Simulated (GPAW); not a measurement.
# wurtzite (AlN)₁₋ₓ(InN)ₓ at x = 0: the N K absorption edge, part 3 of 3

What does the N K edge look like in wurtzite (AlN)₁₋ₓ(InN)ₓ at x = 0?

GPAW 26.7.0; X-ray absorption from dipole matrix elements to empty bands, plane-wave PAW PBE.

So far. Step 5 (Spectrum with XCH, N atom 2): Main maxima below 23 eV (height): 2.4 eV (1.92), 5.0 eV (2.27), 7.3 eV (2.10), 11.2 eV (0.69) and 21.1 eV (1.18). A K edge sees empty p states on the absorber. Step 5 (Spectrum with XCH, N atom 2): The total-energy difference is 407.25 eV. One term is added: -7.82 eV, since the hole is spin-paired here and a spin-polarised one costs that much less in the free atom (computed apart). The photon energy is then 399.43 eV.

## 7. Spectrum with XCH, Al atom 1

The holes are 5.0 Å apart. The excited electron is kept in the cell, where it fills the lowest empty states and screens the hole. After the field has converged, empty bands are computed with the density fixed and the dipole matrix elements are summed.

The absorber has 3 N at 1.89 Å and 1 N at 1.90 Å (tetrahedral).

File xas.py:

```python
import numpy as np
from ase import Atoms
from ase.parallel import parprint, paropen
from gpaw import GPAW, PW, FermiDirac, Mixer, MixerDif, setup_paths
from gpaw.test import gen
setup_paths.insert(0, '.')
gen('Al', name='fch1s', xcname='PBE', corehole=(1, 0, 1), write_xml=True)
from gpaw.mpi import world
world.barrier()

atoms = Atoms('AlNAlNAlNAlNAlNAlNAlNAlN',
    cell=[[6.224, 0, 0],
     [0, 5.390142, 0],
     [0, 0, 4.982]],
    scaled_positions=[[0, 0.9999669, 0.0009737],
     [0, 0.3331664, 0.1188775],
     [0, 0.3333383, 0.5009372],
     [0, 0.0000292, 0.6189926],
     [0.2499996, 0.4999702, 0.0009706],
     [0.2500186, 0.833165, 0.1188783],
     [0.2499996, 0.8333349, 0.500934],
     [0.2500187, 0.5000305, 0.6189935],
     [0.5, 0.9999765, 0.0009677],
     [0.5, 0.3331636, 0.1188783],
     [0.5, 0.3333287, 0.5009312],
     [0.5, 0.0000323, 0.6189929],
     [0.7500004, 0.4999702, 0.0009706],
     [0.7499814, 0.833165, 0.1188783],
     [0.7500004, 0.8333349, 0.500934],
     [0.7499813, 0.5000305, 0.6189935]],
    pbc=True)
atoms.calc = calc = GPAW(legacy_gpaw=True, mode=PW(500, force_complex_dtype=True), xc='PBE', setups={0: 'fch1s'},
    kpts={'size': (3, 3, 3), 'gamma': True}, occupations=FermiDirac(0.04),
    charge=-1, mixer=Mixer(0.1, 5, 50), maxiter=150,
    convergence={'density': 0.0001, 'eigenstates': 1e-6}, txt='scf.txt')
energy = atoms.get_potential_energy() + calc.get_reference_energy()
ef = calc.get_fermi_level()
out = dict(energy=energy, fermi=ef, forces=atoms.get_forces().tolist())
parprint(f'all-electron energy {energy:.4f} eV, Fermi level {ef:.4f} eV')
ev = np.array([[calc.get_eigenvalues(k, s) for k in range(len(calc.get_ibz_k_points()))] for s in range(calc.get_number_of_spins())])
out['homo'], out['lumo'], out['counts'] = ev[ev < ef].max(), ev[ev > ef].min(), sorted(set((ev < ef).sum((0, 2)).tolist()))
out['filled'] = (ev[:, 0] < ef).sum(1).tolist()

from ase.units import Ha
from gpaw.xas import dipole_matrix_elements
nb = int(calc.get_number_of_electrons() / 2) + 87
top, nb = nb, nb + 8 + nb // 12
nscf = calc.fixed_density(kpts={'size': (4, 4, 4), 'gamma': True}, nbands=nb,
    convergence={'bands': top, 'eigenstates': 5e-3}, maxiter=60, txt='nscf.txt')
cell = atoms.cell.array
ops = [cell.T @ U.T @ np.linalg.inv(cell.T) for U in nscf.wfs.kd.symmetry.op_scc]
filled = [32]  # bands filled in the ground state, by spin
E = np.arange(-6, 30, 0.1)
fwhm = np.interp(E, [4, 25], [0.9, 3.5])
Y, X, zero, highest = 0, 0, 1e9, 1e9
for spin in range(nscf.get_number_of_spins()):
    wfs = nscf.wfs
    mine = wfs.bd.get_slice()  # this rank's bands
    A = dipole_matrix_elements(wfs.setups[0])
    eps = np.zeros((wfs.kd.nibzkpts, nb))
    d = np.zeros((3, A.shape[1], wfs.kd.nibzkpts, nb), complex)
    for kpt in wfs.kpt_u:
        if kpt.s == spin and 0 in kpt.P_ani:
            eps[kpt.k, mine] = kpt.eps_n * Ha
            d[:, :, kpt.k, mine] = (kpt.weight * wfs.nspins / 2) ** 0.5 * np.inner(A, kpt.P_ani[0])
    world.sum(eps)
    world.sum(d)
    T = np.einsum('amkn,bmkn->abkn', d, d.conj()).real
    T = sum(np.einsum('ai,ijkn,bj->abkn', R, T, R) for R in ops) / len(ops)
    empty = np.ones_like(eps, bool) & (np.arange(nb) >= filled[spin])
    zero, highest = min(zero, eps[empty].min()), min(highest, eps[:, top - 1].min())
    lines = [(eps, T, empty)] if spin == 0 else lines + [(eps, T, empty)]
for eps, T, empty in lines:
    f = np.einsum('aakn->akn', T).reshape(3, -1)
    x = eps.ravel() - zero
    w = np.interp(x, E, fwhm) / 2.35482
    g = np.exp(-0.5 * ((E[:, None] - x) / w) ** 2) / (w * (2 * np.pi) ** 0.5)
    Y = Y + (f * empty.ravel()) @ g.T
    X = X + (f * ~empty.ravel()) @ g.T
out.update(E=E.round(2).tolist(), xas=Y.tolist(), xes=X.tolist(), zero=zero, valid=highest - zero, nk=len(eps), nb=nb)
for i in range(0, len(E), 10):
    parprint(f'{E[i]:7.2f}', *(f'{v:10.3e}' for v in Y[:, i]))
import json
with paropen('out.json', 'w') as f:
    json.dump(out, f)
```

Started as:

```
$ OMP_NUM_THREADS=1 mpirun -n 4 gpaw python xas.py
```

Numbers of over 12 decimals in the logs are rounded to 6 here.

Log:

```text
Input parameters:
  charge: -1
  convergence: {density: 0.0001,
                eigenstates: 1e-06}
  kpts: {gamma: True,
         size: (3, 3, 3)}
  maxiter: 150
  mixer: {backend: pulay,
          beta: 0.1,
          method: separate,
          nmaxold: 5,
          weight: 50}
  mode: {ecut: 500.0,
         force_complex_dtype: True,
         name: pw}
  occupations: {fixmagmom: False,
[...]
*p    :     0.565617
*d    :     0.000000
--------------------------------

Diagonalizing with gridspacing h=0.050

state   all-electron     PAW
-------------------------------
3s:      -0.681863    -0.682021
3p:      -0.434383    -0.434559
*d:                   -0.135907
*f:                   -0.021975
-------------------------------
all-electron energy -63221.3278 eV, Fermi level 11.1496 eV
[...]
28.00  5.997e-06  5.892e-06  6.754e-06
  29.00  5.268e-06  5.357e-06  5.126e-06
[key lines of the parts left out:]
Converged after 15 iterations.
Dipole moment: (-0.000000, 4.575716, -7.240461) |e|*Ang
Free energy:   -120.382796
Fermi level: 11.14961
```

It took 86 s on 4 MPI ranks of Intel Xeon Platinum 8223CL at 3.00GHz (Skylake/Cascade Lake), shared host; peak memory 0.38 GiB.

The Al K spectrum, Al atom 1, excited-electron core hole (neutral cell) (energy from the bottom of the conduction band, which holds the excited electron; intensity scaled to a mean of 1 over the first 20 eV; polarised curves are means over the symmetry-equivalent atoms):

| E (eV) | isotropic | ε ⊥ c | ε ∥ c |
| --- | --- | --- | --- |
| -2.0 | 0.00 | 0.00 | 0.00 |
| -1.5 | 0.00 | 0.00 | 0.00 |
| -1.0 | 0.00 | 0.00 | 0.00 |
| -0.5 | 0.00 | 0.00 | 0.00 |
| 0.0 | 0.01 | 0.01 | 0.02 |
| 0.5 | 0.17 | 0.14 | 0.24 |
| 1.0 | 0.77 | 0.71 | 0.89 |
| 1.5 | 1.55 | 1.56 | 1.51 |
| 2.0 | 1.55 | 1.58 | 1.51 |
| 2.5 | 1.04 | 0.94 | 1.24 |
| 3.0 | 0.68 | 0.56 | 0.92 |
| 3.5 | 0.56 | 0.42 | 0.85 |
| 4.0 | 0.71 | 0.48 | 1.18 |
| 4.5 | 0.98 | 0.71 | 1.51 |
| 5.0 | 1.21 | 0.98 | 1.67 |
| 5.5 | 1.39 | 1.25 | 1.67 |
| 6.0 | 1.74 | 1.89 | 1.45 |
| 6.5 | 2.24 | 2.82 | 1.09 |
| 7.0 | 2.31 | 3.05 | 0.84 |
| 7.5 | 1.76 | 2.25 | 0.76 |
| 8.0 | 1.18 | 1.38 | 0.77 |
| 8.5 | 0.95 | 0.97 | 0.90 |
| 9.0 | 0.94 | 0.82 | 1.17 |
| 9.5 | 0.99 | 0.79 | 1.39 |
| 10.0 | 1.04 | 0.84 | 1.45 |
| 10.5 | 1.06 | 0.88 | 1.42 |
| 11.0 | 1.01 | 0.84 | 1.35 |
| 11.5 | 0.91 | 0.75 | 1.21 |
| 12.0 | 0.75 | 0.64 | 0.99 |
| 12.5 | 0.61 | 0.54 | 0.75 |
| 13.0 | 0.53 | 0.49 | 0.61 |
| 13.5 | 0.54 | 0.51 | 0.59 |
| 14.0 | 0.58 | 0.55 | 0.63 |
| 14.5 | 0.61 | 0.58 | 0.67 |
| 15.0 | 0.63 | 0.60 | 0.69 |
| 15.5 | 0.67 | 0.64 | 0.73 |
| 16.0 | 0.73 | 0.71 | 0.79 |
| 16.5 | 0.84 | 0.83 | 0.87 |
| 17.0 | 0.97 | 0.98 | 0.94 |
| 17.5 | 1.07 | 1.12 | 0.97 |
| 18.0 | 1.12 | 1.21 | 0.93 |
| 18.5 | 1.10 | 1.23 | 0.85 |
| 19.0 | 1.03 | 1.16 | 0.76 |
| 19.5 | 0.92 | 1.04 | 0.68 |
| 20.0 | 0.81 | 0.90 | 0.62 |
| 20.5 | 0.70 | 0.77 | 0.57 |
| 21.0 | 0.61 | 0.66 | 0.53 |
| 21.5 | 0.54 | 0.57 | 0.48 |
| 22.0 | 0.48 | 0.50 | 0.44 |
| 22.5 | 0.44 | 0.45 | 0.42 |
| 23.0 | 0.42 | 0.42 | 0.42 |
| 23.5 | 0.42 | 0.41 | 0.44 |

Main maxima below 23 eV (height): 1.7 eV (1.67), 6.8 eV (2.37), 10.4 eV (1.06) and 18.1 eV (1.12). 

The total-energy difference is 1573.89 eV. One term is added: -13.99 eV, since the hole is spin-paired here and a spin-polarised one costs that much less in the free atom (computed apart). The photon energy is then 1559.90 eV. The tabulated edge of the element is 1559 eV. The functional leaves an error of a few eV in such absolute values.

## 8. Outcome

```json
{
 "absorber and edge": "N K, atom 2 of the ground-state input (counted from 1)",
 "surroundings": "3 Al at 1.89 Å and 1 Al at 1.90 Å (tetrahedral)",
 "highest intensity below 16 eV": "5.0 eV above the zero, height 2.27",
 "photon energy of the zero, with the added terms": "399.4 eV (raw 407.3 eV; uncertain by a few eV)"
}
```

**Reading.** The N K edge of atom 2, with 3 Al at 1.89 Å and 1 Al at 1.90 Å (tetrahedral), has its highest intensity of the first 16 eV at 5.0 eV above the zero, near 404 eV in photon energy (uncertain by a few eV), 2.3 times the mean level of the first 20 eV (Gaussian full width 0.9 eV up to 4 eV, rising linearly to 3.5 eV at 25 eV). At the N K edge of atom 2 polarisation matters most near 4.6 eV, where the curves differ by 0.9 on this scale. The holes are only 5.0 Å apart, so the shape is probably not converged with cell size; no larger cell was run here. The mesh is coarse (0.32 Å⁻¹ between points), so small maxima may be mesh ripples.

[Banner, clock and machine lines of the logs are left out without a mark of their own.]

[Logs are printed without paths, hosts, clocks, repeated set-up lines and the standing remarks that a program may print on its own settings, such as how far it seeks lower states.]

[Hosts, paths, dates, database ids (printed as entryN), source tags and the programs' standing remarks are cut or masked in the printed files.]

[Lists of maxima count a maximum above −3 eV only where it reaches 4 % of the highest in the window and stands out from its surroundings by 2 % of it (1.5 % where it reaches 55 %); shoulders and weaker maxima are passed over, and of the rest the first, up to two pre-edge ones and the few strongest are named.]
